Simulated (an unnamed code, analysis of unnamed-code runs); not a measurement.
## Core levels around C_P in BP (F-43m)

Aim: core-level binding energies of the atoms next to C_P in BP (F-43m), against far atoms. Model: a cell of 64 host atoms with 1 P taken out and 1 C put in, relaxed beforehand.

Program: the unnamed code. Level of theory: plane-wave PAW DFT, r2SCAN; single point of a charged defect supercell with a full core hole on one atom. Results are calculated unless marked as measured.

### Step 1. The starting structure

The cell holds 64 atoms: 32 B, 31 P and 1 C. Its edges and angles: a = 9.073 Å, b = 9.073 Å, c = 9.073 Å, α = 90.0°, β = 90.0°, γ = 90.0°. It derives from BP (space group F-43m). Nearest the centre at fractional (0.375, 0.375, 0.375): C8 at 0.00 Å, B57 at 1.72 Å, B19 at 1.72 Å, B12 at 1.72 Å, B34 at 1.72 Å, P31 at 3.15 Å, P21 at 3.15 Å, P14 at 3.15 Å. The cell carries charge −1.

The cell's shortest repeat is 9.1 Å.

### Step 2. A core hole on one atom

The cell is charged (−1), so each hole is a run of its own, at one more unit of charge.

core.qm1.P_a/input.yaml reads:

```yaml
crystal:
  lattice:
    - [9.07280782, 0.0, 0.0]
    - [0.0, 0.0, -9.07280782]
    - [0.0, 9.07280782, 0.0]
  atoms:
    - { symbol: B, position: [9.850696e-05, -0.0003001559, -0.00018190699] }
    - { symbol: B, position: [0.0003756594, 0.24933576989, 0.24945483303] }
    - { symbol: B, position: [0.24973536824, -1.992347e-05, 0.24945579391] }
    - { symbol: B, position: [0.24973512544, 0.24933653765, 9.813443e-05] }
    - { symbol: P, position: [0.12908433522, 0.12868765922, 0.37433612824] }
    - { symbol: P, position: [0.12908455331, 0.37421675124, 0.12880600847] }
    - { symbol: P, position: [0.37461624755, 0.12868745072, 0.12880589861] }
    - { symbol: C, position: [0.3750988099, 0.3747012711, 0.37481976426] }
    - { symbol: B, position: [0.00189743758, 0.00150009123, 0.49976225153] }
    - { symbol: B, position: [0.00189770384, 0.24975793922, 0.74802121864] }
    - { symbol: B, position: [0.2501560683, 0.00149965739, 0.74802058163] }
    - { symbol: B, position: [0.2655276508, 0.26513111965, 0.48438967837] }
    - { symbol: P, position: [0.12539934592, 0.12500070396, 0.87439970712] }
    - { symbol: P, position: [0.12908464674, 0.37518427403, 0.62083351216] }
    - { symbol: P, position: [0.37558192188, 0.12868725208, 0.62083252881] }
    - { symbol: P, position: [0.37509901799, 0.37470086401, 0.87481943294] }
    - { symbol: B, position: [0.0018981114, 0.49964364494, 0.00161869512] }
    - { symbol: B, position: [0.00189812065, 0.74790343611, 0.2498764214] }
    - { symbol: B, position: [0.26552917923, 0.48427064013, 0.26524966253] }
    - { symbol: B, position: [0.25015626558, 0.74790244556, 0.00161829619] }
    - { symbol: P, position: [0.12908534183, 0.62071516898, 0.37530270086] }
    - { symbol: P, position: [0.12539952629, 0.87428203466, 0.12511928673] }
    - { symbol: P, position: [0.37558191369, 0.62071421048, 0.12880556748] }
    - { symbol: P, position: [0.37509885566, 0.87470031473, 0.37481918075] }
    - { symbol: B, position: [0.00037683681, 0.50006482767, 0.50018275925] }
    - { symbol: B, position: [9.807302e-05, 0.74970081187, 0.74982013051] }
    - { symbol: B, position: [0.24973481818, 0.50006512676, 0.7495414278] }
    - { symbol: B, position: [0.24973434416, 0.74942306574, 0.50018424707] }
    - { symbol: P, position: [0.12539902278, 0.62440094445, 0.87523941654] }
    - { symbol: P, position: [0.12539817425, 0.87512091559, 0.62451948208] }
    - { symbol: P, position: [0.37461552897, 0.62071509853, 0.62083353931] }
    - { symbol: P, position: [0.37509872944, 0.87470124549, 0.87481889986] }
    - { symbol: B, position: [0.50004169651, 0.00149956118, 0.00161760658] }
    - { symbol: B, position: [0.48466905603, 0.26513164722, 0.26524951733] }
    - { symbol: B, position: [0.7482995305, 0.00149871384, 0.24987644068] }
    - { symbol: B, position: [0.74829955402, 0.24975744119, 0.00161907739] }
    - { symbol: P, position: [0.62111253923, 0.12868719047, 0.37530248879] }
    - { symbol: P, position: [0.62111288929, 0.37518530889, 0.1288053945] }
    - { symbol: P, position: [0.87467837503, 0.12499922214, 0.12511921657] }
    - { symbol: P, position: [0.87509838119, 0.37470084427, 0.37481886119] }
    - { symbol: B, position: [0.50046279015, -2.084119e-05, 0.50018273857] }
    - { symbol: B, position: [0.50046275104, 0.24933633725, 0.7495410707] }
    - { symbol: B, position: [0.75010004546, -0.00029957446, 0.74981993495] }
    - { symbol: B, position: [0.74982021054, 0.24933668751, 0.50018375934] }
    - { symbol: P, position: [0.62479900014, 0.12500063331, 0.87523935532] }
    - { symbol: P, position: [0.6211126708, 0.37421779443, 0.62083382557] }
    - { symbol: P, position: [0.87551883934, 0.12500106326, 0.62451975898] }
    - { symbol: P, position: [0.8750988057, 0.37470081765, 0.87482078325] }
    - { symbol: B, position: [0.50046336192, 0.50006576982, 9.65699e-05] }
    - { symbol: B, position: [0.50046298466, 0.7494221014, 0.24945469914] }
    - { symbol: B, position: [0.74982155578, 0.5000662623, 0.24945448274] }
    - { symbol: B, position: [0.75009971686, 0.74970182951, -0.00018121686] }
    - { symbol: P, position: [0.62111308634, 0.62071492382, 0.37433620523] }
    - { symbol: P, position: [0.6247982696, 0.87512061056, 0.12511878924] }
    - { symbol: P, position: [0.87551956312, 0.62440211823, 0.12511923211] }
    - { symbol: P, position: [0.8750988185, 0.8747008776, 0.37481944045] }
    - { symbol: B, position: [0.48466910517, 0.48427083322, 0.48438924813] }
    - { symbol: B, position: [0.50004191014, 0.74790345272, 0.74802034749] }
    - { symbol: B, position: [0.74830003303, 0.4996433179, 0.74802138491] }
    - { symbol: B, position: [0.7483004532, 0.74790216658, 0.49976258946] }
    - { symbol: P, position: [0.62479919495, 0.62440214185, 0.87439905688] }
    - { symbol: P, position: [0.62479928664, 0.87428176128, 0.62451889521] }
    - { symbol: P, position: [0.87467909939, 0.62440025691, 0.62452002716] }
    - { symbol: P_a, position: [0.87509892472, 0.87470058373, 0.87481908752] }
basis:
  ecutwfc: 500
  xc_grid: 2
hamiltonian:
  xc: r2scan
  pseudopotentials: { kind: paw, core_hole: { P_a: "2p" } }
kpoints:
  mp_grid: { grid: [1, 1, 1] }
magnetization:
  spin_polarized: true
  initial_magnetization: 0
  spin_locking: { lock_magnetization: hard }
scf:
  occupations: { method: fermi_dirac, width: 0.01 }
  max_iter: 60
output: {}
```

Launch:

```console
> dft run input.yaml --threads 4 --pin off --max-ram 7536MiB --backend cpu --events-out ev --progress --plain --runs-dir out
```

Numbers of over 12 decimals in the logs are rounded to 6 here.

What it wrote:

```text
[... repeated set-up lines and file paths are left out, and long positions are rounded to six places ...]
Warning: the atoms were moved onto the symmetric positions of the space group found under crystal.symmetry.tolerance 1.0e-5 (fractional; [...]
Engine: dft, aarch64-unknown-linux-gnu
Pseudopotentials: kind: paw
Pseudopotential: B, paw, valence charge 3, recommended cutoff 500 eV (meta_gga), B.paw
Pseudopotential: P, paw, valence charge 5, recommended cutoff 500 eV (meta_gga), P.paw
Pseudopotential: C, paw, valence charge 4, recommended cutoff 500 eV (meta_gga), C.paw
Pseudopotential: P_a, paw, valence charge 6, recommended cutoff 500 eV (meta_gga), P.paw, 2p core hole on 1 atom (core spin parallel to the valence's): core energy change +180.640711 eV an atom, in the total energy; [...]
Several datasets of one element share the cell: P, P_a
Functional definition: r2SCAN
  parameter k0 = 0.174
  parameter k1 = 0.065
  parameter a1 = 4.9479
  exchange = r2scan_x(k0 = k0, k1 = k1, a1 = a1)
  correlation = r2scan_c
Crystal: 64 atoms, lattice volume = 746.836 Å³
Basis set: ecut = 500 eV, 18949 PW (Γ), exchange–correlation on 144×144×144 points (8 copies of the dense FFT grid, shifted against one another)
Bands: 192, of which v1, the nominal top of the filled ones, is band 128 counted from 1 (127 counted from 0)
Symmetry: 24 space group operations
Space group: P-43m (ITA 215), of the structure as read, at distance tolerance 9.1e-5 Å
k-points: 1
Non-local potential: B, projectors of the file, l = 0: 2, l = 1: 2, l = 2: 1
Non-local potential: P, projectors of the file, l = 0: 2, l = 1: 2, l = 2: 2
Non-local potential: C, projectors of the file, l = 0: 2, l = 1: 2, l = 2: 1
Non-local potential: P_a, projectors of the file, l = 0: 2, l = 1: 2, l = 2: 2
PAW form: soft (Blöchl's): semilocal exchange-correlation on the pseudo side does not see the compensation charge
PAW frozen core: B, regenerated for the run's functional (the file was generated under x = pbe(κ = 0.804, μ = 0.219515), c = pbe(β = 0.066725))
PAW frozen core: P, regenerated for the run's functional (the file was generated under x = pbe(κ = 0.804, μ = 0.219515), c = pbe(β = 0.066725))
PAW frozen core: C, regenerated for the run's functional (the file was generated under x = pbe(κ = 0.804, μ = 0.219515), c = pbe(β = 0.066725))
PAW frozen core: P_a, regenerated for the run's functional (the file was generated under x = pbe(κ = 0.804, μ = 0.219515), c = pbe(β = 0.066725))
PAW one-centre angular grid: B, 302 points (default); XC on 160 Gauss nodes
PAW one-centre angular grid: P, 302 points (default); XC on 160 Gauss nodes
PAW one-centre angular grid: C, 302 points (default); XC on 239 of its mesh's 2573 points in the sphere
PAW one-centre angular grid: P_a, 302 points (default); XC on its mesh's 2577 points in the sphere
Initial density: superposition of atomic densities (chi_scale 0.1, normalization cell, long waves kept (reshape's long-wave potential 0.09 eV rms))
Initial wavefunctions: pseudopotential atomic-orbital guess
Functional: x = r2scan, c = r2scan; τ floored in thin density (d = 2e-4 eV/Å³)
SCF iter   1: F=—  HF=-28699.525310 eV  |F-HF|=—  |Δ(HF+E_count)|=         —  Δρ=4.42e-2 (↑4.42e-2 ↓4.42e-2)  dr2=6.43e1  dr2_τ=1.72e0  dr2_m=1.25e-9  M=0.000 μB ∫|m|=0.000 μB  β_m=0.30  ethr=3.10e-3  ⟨swp⟩=7.0  Hψ=1948  notcnv=0  defer=28
preconditioner: auto → Resta (q_TF=auto, 2.282 Å⁻¹)  ε∞=4.5  [insulator: Δε(μ)=2.041 eV  Ē_g=11.633 eV  σ=0.010 eV  W_gap=1.00  n_scr=146 (ndim 8)  ℏωp=21.7 eV  f_vac=0.000  D(μ)=0.00/eV (n_scr^D=0)  ε∞_Penn≈4.5]
spin=Collinear: Resta preconditioning applied to the charge; magnetization (m = ρ↑ − ρ↓) channel mixes plain (no charge-response kernel on spin).
SCF iter   2: F=—  HF=-28690.150140 eV  |F-HF|=—  |Δ(HF+E_count)|=    9.38e0  Δρ=3.06e-2 (↑3.04e-2 ↓3.06e-2)  dr2=2.85e1  dr2_τ=5.30e-2  dr2_m=1.40e-3  M=0.000 μB ∫|m|=0.124 μB  β_m=0.59  ethr=3.10e-3  ⟨swp⟩=2.0  Hψ=670  notcnv=0  defer=120
SCF iter   3: F=—  HF=-28685.672497 eV  |F-HF|=—  |Δ(HF+E_count)|=    4.48e0  Δρ=5.76e-3 (↑5.76e-3 ↓5.76e-3)  dr2=1.03e0  dr2_τ=8.52e-3  dr2_m=6.37e-5  M=0.000 μB ∫|m|=0.170 μB  β_m=0.75  ethr=3.10e-3  ⟨swp⟩=3.0  Hψ=536  notcnv=0  defer=120
SCF iter   4: F=—  HF=-28685.677302 eV  |F-HF|=—  |Δ(HF+E_count)|=   4.81e-3  Δρ=1.08e-3 (↑1.06e-3 ↓1.08e-3)  dr2=2.91e-2  dr2_τ=7.23e-4  dr2_m=1.14e-5  M=0.000 μB ∫|m|=0.157 μB  β_m=0.87  ethr=4.02e-4  ⟨swp⟩=3.5  Hψ=652  notcnv=0  defer=120
SCF iter   5: F=—  HF=-28685.681337 eV  |F-HF|=—  |Δ(HF+E_count)|=   4.04e-3  Δρ=2.01e-4 (↑2.01e-4 ↓1.89e-4)  dr2=1.25e-3  dr2_τ=2.43e-5  dr2_m=2.28e-6  M=0.000 μB ∫|m|=0.147 μB  β_m=0.89  ethr=1.14e-5  ⟨swp⟩=3.0  Hψ=534  notcnv=0  defer=120
SCF iter   6: F=—  HF=-28685.681448 eV  |F-HF|=—  |Δ(HF+E_count)|=   1.11e-4  Δρ=5.52e-5 (↑5.52e-5 ↓4.73e-5)  dr2=7.52e-5  dr2_τ=9.82e-7  dr2_m=4.34e-7  M=0.000 μB ∫|m|=0.147 μB  β_m=0.91  ethr=4.89e-7  ⟨swp⟩=3.0  Hψ=586  notcnv=0  defer=120
SCF iter   7: F=—  HF=-28685.682052 eV  |F-HF|=—  |Δ(HF+E_count)|=   6.04e-4  Δρ=9.38e-6 (↑9.38e-6 ↓7.46e-6)  dr2=1.83e-6  dr2_τ=4.23e-8  dr2_m=4.74e-8  M=0.000 μB ∫|m|=0.147 μB  β_m=0.93  ethr=2.94e-8  ⟨swp⟩=2.5  Hψ=492  notcnv=0  defer=120
SCF iter   8: F=—  HF=-28685.682052 eV  |F-HF|=—  |Δ(HF+E_count)|=   9.52e-8  Δρ=2.32e-6 (↑2.32e-6 ↓1.99e-6)  dr2=1.37e-7  dr2_τ=2.79e-9  dr2_m=8.49e-9  M=0.000 μB ∫|m|=0.147 μB  β_m=0.90  ethr=7.13e-10  ⟨swp⟩=3.0  Hψ=707  notcnv=0  defer=120
iter 9 did not close the SCF: its close was put off for a magnetic moment that had not settled (scf_convergence_deferred on its scf_iter line)
SCF iter   9: F=-28685.682052 eV  HF=-28685.682052 eV  |F-HF|=3.25e-9  |Δ(HF+E_count)|=   7.41e-9  Δρ=7.26e-7 (↑7.26e-7 ↓7.24e-7)  dr2=5.97e-9  dr2_τ=2.32e-10  dr2_m=2.51e-9  M=0.000 μB ∫|m|=0.147 μB  β_m=0.95  ethr=3.91e-11  ⟨swp⟩=3.0  Hψ=895  notcnv=0
iter 10 did not close the SCF: its close was put off for a magnetic moment that had not settled (scf_convergence_deferred on its scf_iter line)
SCF iter  10: F=-28685.682052 eV  HF=-28685.682052 eV  |F-HF|=3.27e-10  |Δ(HF+E_count)|=   1.02e-8  Δρ=3.32e-7 (↑2.65e-7 ↓3.32e-7)  dr2=1.06e-9  dr2_τ=3.86e-11  dr2_m=4.86e-10  M=0.000 μB ∫|m|=0.147 μB  β_m=0.97  ethr=2.33e-12  ⟨swp⟩=1.5  Hψ=1133  notcnv=0
SCF iter  11: F=-28685.682052 eV  HF=-28685.682052 eV  |F-HF|=9.46e-11  |Δ(HF+E_count)|=   1.77e-9  Δρ=1.24e-7 (↑1.17e-7 ↓1.24e-7)  dr2=1.30e-10  dr2_τ=7.04e-12  dr2_m=8.26e-11  M=0.000 μB ∫|m|=0.147 μB  ethr=1.00e-12  ⟨swp⟩=1.5  Hψ=984  notcnv=0
SCF 1 converged in 11 iterations: F = -28685.682052 eV  dr2 = 1.30e-10
  greatest PAW one-centre occupation: 0.849 electrons in one spin orbital (limit 2), on the P atom at site 63 (counted from 0), in its partial waves of l = 0
SCF converged after 11 iterations
Stability checked in part: among states of this total moment the steps that led to this state did not find it unstable. No probe was made; neither looks for a lower state of another moment (fixed_total_moment; see scf.lower_state_search)
Magnetization: 0.0000 μB (128.0000 up, 128.0000 down)
Absolute magnetization: 0.1472 μB (∫|ρ↑−ρ↓|, with the PAW one-centre terms)
Spin contamination: 0.0017 ħ² per cell (⟨S²⟩ above its minimum at these occupations)
Per-site moments (μB) at R_I (Å): [(-0.00777103, 0.810277), (-0.000399143, 0.808918), (-0.000399143, 0.808918), [... 61 left out ...]
Free energy (F): -28685.682052 eV
Harris-Foulkes:  -28685.682052 eV  (|F-HF|=9.46e-11)
Internal energy: -28685.682052 eV  (E = F + TS)
E sigma→0 (E₀):  -28685.682052 eV
Fermi energy:    9.901025 (↑ 9.898876, ↓ 9.903893) eV
--- Per-component energies (eV) ---
  E_band       = 597.489642
  E_kinetic    = 3939.459847
  E_local      = -2276.711519  (includes V_loc(G=0)·N_el)
  E_nonlocal   = 1414.251430
  E_hartree    = 586.624661
  E_xc         = -2911.004849
  E_vxc        = -3473.919050  (∫ρ·V_xc dr)
  E_paw        = -20472.575305  (= ΣΔE_a)
  E_vpaw       = -337.967078  (= ΣTr[D̂ρ^β])
  E_aug_tail   = -0.000031  (compensation charges beyond the density's cutoff)
  E_vtau       = 159.126764  (kinetic-family band-sum trace: ∫τ·v_τ [+ j·A + Jᵃ·Aᵃ] dr)
  E_ewald      = -9143.026812
  E_core_change = 177.300526  (= ΣΔE_core)
  E_smearing   = -0.000000  (= −TS)
  E_closure    = 0.000000  (closes the sum)
  Σ components = -28685.682052   (vs F -28685.682052, Δ=0.00e0)
```

It took 16 s on 4 threads of Arm Neoverse V2, shared host; peak memory 1.7 GiB; 62 s of CPU time.

### Step 3. The other atoms

The same input with the label on another atom. Differences of total energies between atoms of one element are shifts of the binding energy; the hole's own image term cancels, but its interaction with the images of the charged defect depends on where it sits, and is left in.

| atom | shell | distance (Å) | shift from the farthest atom (eV) | time |
| --- | --- | --- | --- | --- |
| B57 | 1s | 1.72 | +0.05 | 16 s |
| B28 | 1s | 3.76 | -0.14 | 19 s |
| B1 | 1s | 5.89 | +0.00 | 17 s |
| P31 | 2p | 3.15 | -0.24 | 18 s |
| P24 | 2p | 4.53 | -0.10 | 17 s |
| P64 | 2p | 7.85 | +0.00 | 16 s |

### Step 4. Results

- shift of P 2p on P31, 3.2 Å from the centre: -0.24 eV
- shift of B 1s on B28, 3.8 Å from the centre: -0.14 eV
- shift of P 2p on P24, 4.5 Å from the centre: -0.10 eV
- shift of B 1s on B57, 1.7 Å from the centre: +0.05 eV

In words: The largest shift is -0.24 eV, on P31: the images of the charged defect can move it by tenths of an eV, so its size isn't settled. Total-energy differences hold the final-state screening. The far atom is only some ångströms off, so it stands for the bulk roughly; holes see their images. What this leaves open: sampling at the zone centre alone can move energies of charged and open-shell states by tenths of an eV or more in cells of this size; r2SCAN makes the gap too small and tends to spread out bound carriers.

[Logs are printed without paths, hosts, clocks, repeated set-up lines and the standing remarks that a program may print on its own settings, such as how far it seeks lower states.]

[Hosts, paths, dates, database ids (printed as entryN), source tags and the programs' standing remarks are cut or masked in the printed files.]

[For some hosts the program warned that the k-mesh of the response run may be too coarse for force constants and the static dielectric constant; such warnings are not shown here.]
